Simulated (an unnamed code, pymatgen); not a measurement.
# What cell gives these lines?

A single-phase powder gives the lines below with neutrons of λ = 1.1545 Å. Its formula is ZnGaGePb2. Its calculated density is 7.66 g/cm³.

Simulated with pymatgen: kinematic powder neutron diffraction, constant wavelength, bound coherent scattering lengths of natural elements, Lorentz factor 1/(sin² θ cos θ), nuclear scattering alone; isotropic B of 0.42 Å² (Pb), 0.64 Å² (Ge), 0.62 Å² (Ga) and 0.83 Å² (Zn). Listed are lines of intensity 2 or more between 1° and 50°, the first 20.

```
2θ (°)      I
12.626   14.9
14.529   12.5
22.489  100.0
23.124   28.5
25.409    2.4
26.327   84.4
29.297   11.4
30.197    5.8
31.635   60.3
34.621   21.7
35.320   24.2
36.913    4.7
37.576   41.5
38.523    4.9
39.793    6.4
43.072   13.9
44.011   26.8
44.233   52.4
44.585    7.5
45.907    3.1
```

Find the lattice, the cell and the symmetry.

A cell with tetragonal axes accounts for every line: 1/d² = (h² + k²)/a² + l²/c². Least squares over the listed lines gives 1/a² = 0.038910 and 1/c² = 0.009072 Å⁻².

```
2θ (°)  1/d² obs  hkl  1/d² calc
12.626   0.03629  002    0.03629
14.529   0.04799  101    0.04798
22.489   0.11411  112    0.11411
23.124   0.12056  103    0.12055
25.409   0.14515  004    0.14515
26.327   0.15564  200    0.15564
29.297   0.19192  202    0.19193
30.197   0.20362  211    0.20362
31.635   0.22297  114    0.22297
34.621   0.26570  105    0.26570
35.320   0.27619  213    0.27620
36.913   0.30078  204    0.30079
37.576   0.31129  220    0.31128
38.523   0.32658  006    0.32658
39.793   0.34758  222    0.34757
43.072   0.40440  116    0.40440
44.011   0.42134  215    0.42134
44.233   0.42538  312    0.42539
44.585   0.43184  303    0.43184
45.907   0.45642  224    0.45643
```

Cell: a = 5.0695 Å, c = 10.4993 Å; volume 269.8 Å³.

All indices obey h+k+l=2n, so the lattice is body-centred (I). The space group sets no further condition on zones or rows. Absences alone leave I4, I-4, I4/m, I422, I4mm, I-4m2, I-42m and I4/mmm; intensities must choose among them.

Z = ρV/(1.6605 M) = 7.66 × 269.8/(1.6605 × 622.17) = 2.00, so Z = 2.

The pattern was computed from this structure, ZnGaGePb2, I4mm (no. 107):

| site | atom | x | y | z |
| --- | --- | --- | --- | --- |
| 4b | Pb | 0 | 1/2 | 0.3507 |
| 2a | Ge | 1/2 | 1/2 | 0.4871 |
| 2a | Ga | 0 | 0 | 0.2182 |
| 2a | Zn | 1/2 | 1/2 | 0.1149 |

A made-up structure: cell and coordinates come from a r2SCAN relaxation of a made-up starting structure.

Measured cost of the runs behind these results (ZnGaGePb2), all on 4 threads of Arm Neoverse V2, shared host:

| program | run | level | atoms | k-mesh | cutoff | wall time |
| --- | --- | --- | --- | --- | --- | --- |
| pymatgen | neutron powder pattern | – | – | – | – | 1.1 s |
| unnamed code | cell relaxation | r2SCAN | 5 | 8×8×8 | 500 eV | 2.2 min |

[Logs are printed without paths, hosts, clocks, repeated set-up lines and the standing remarks that a program may print on its own settings, such as how far it seeks lower states.]

[A formula made up here can match a known compound.]
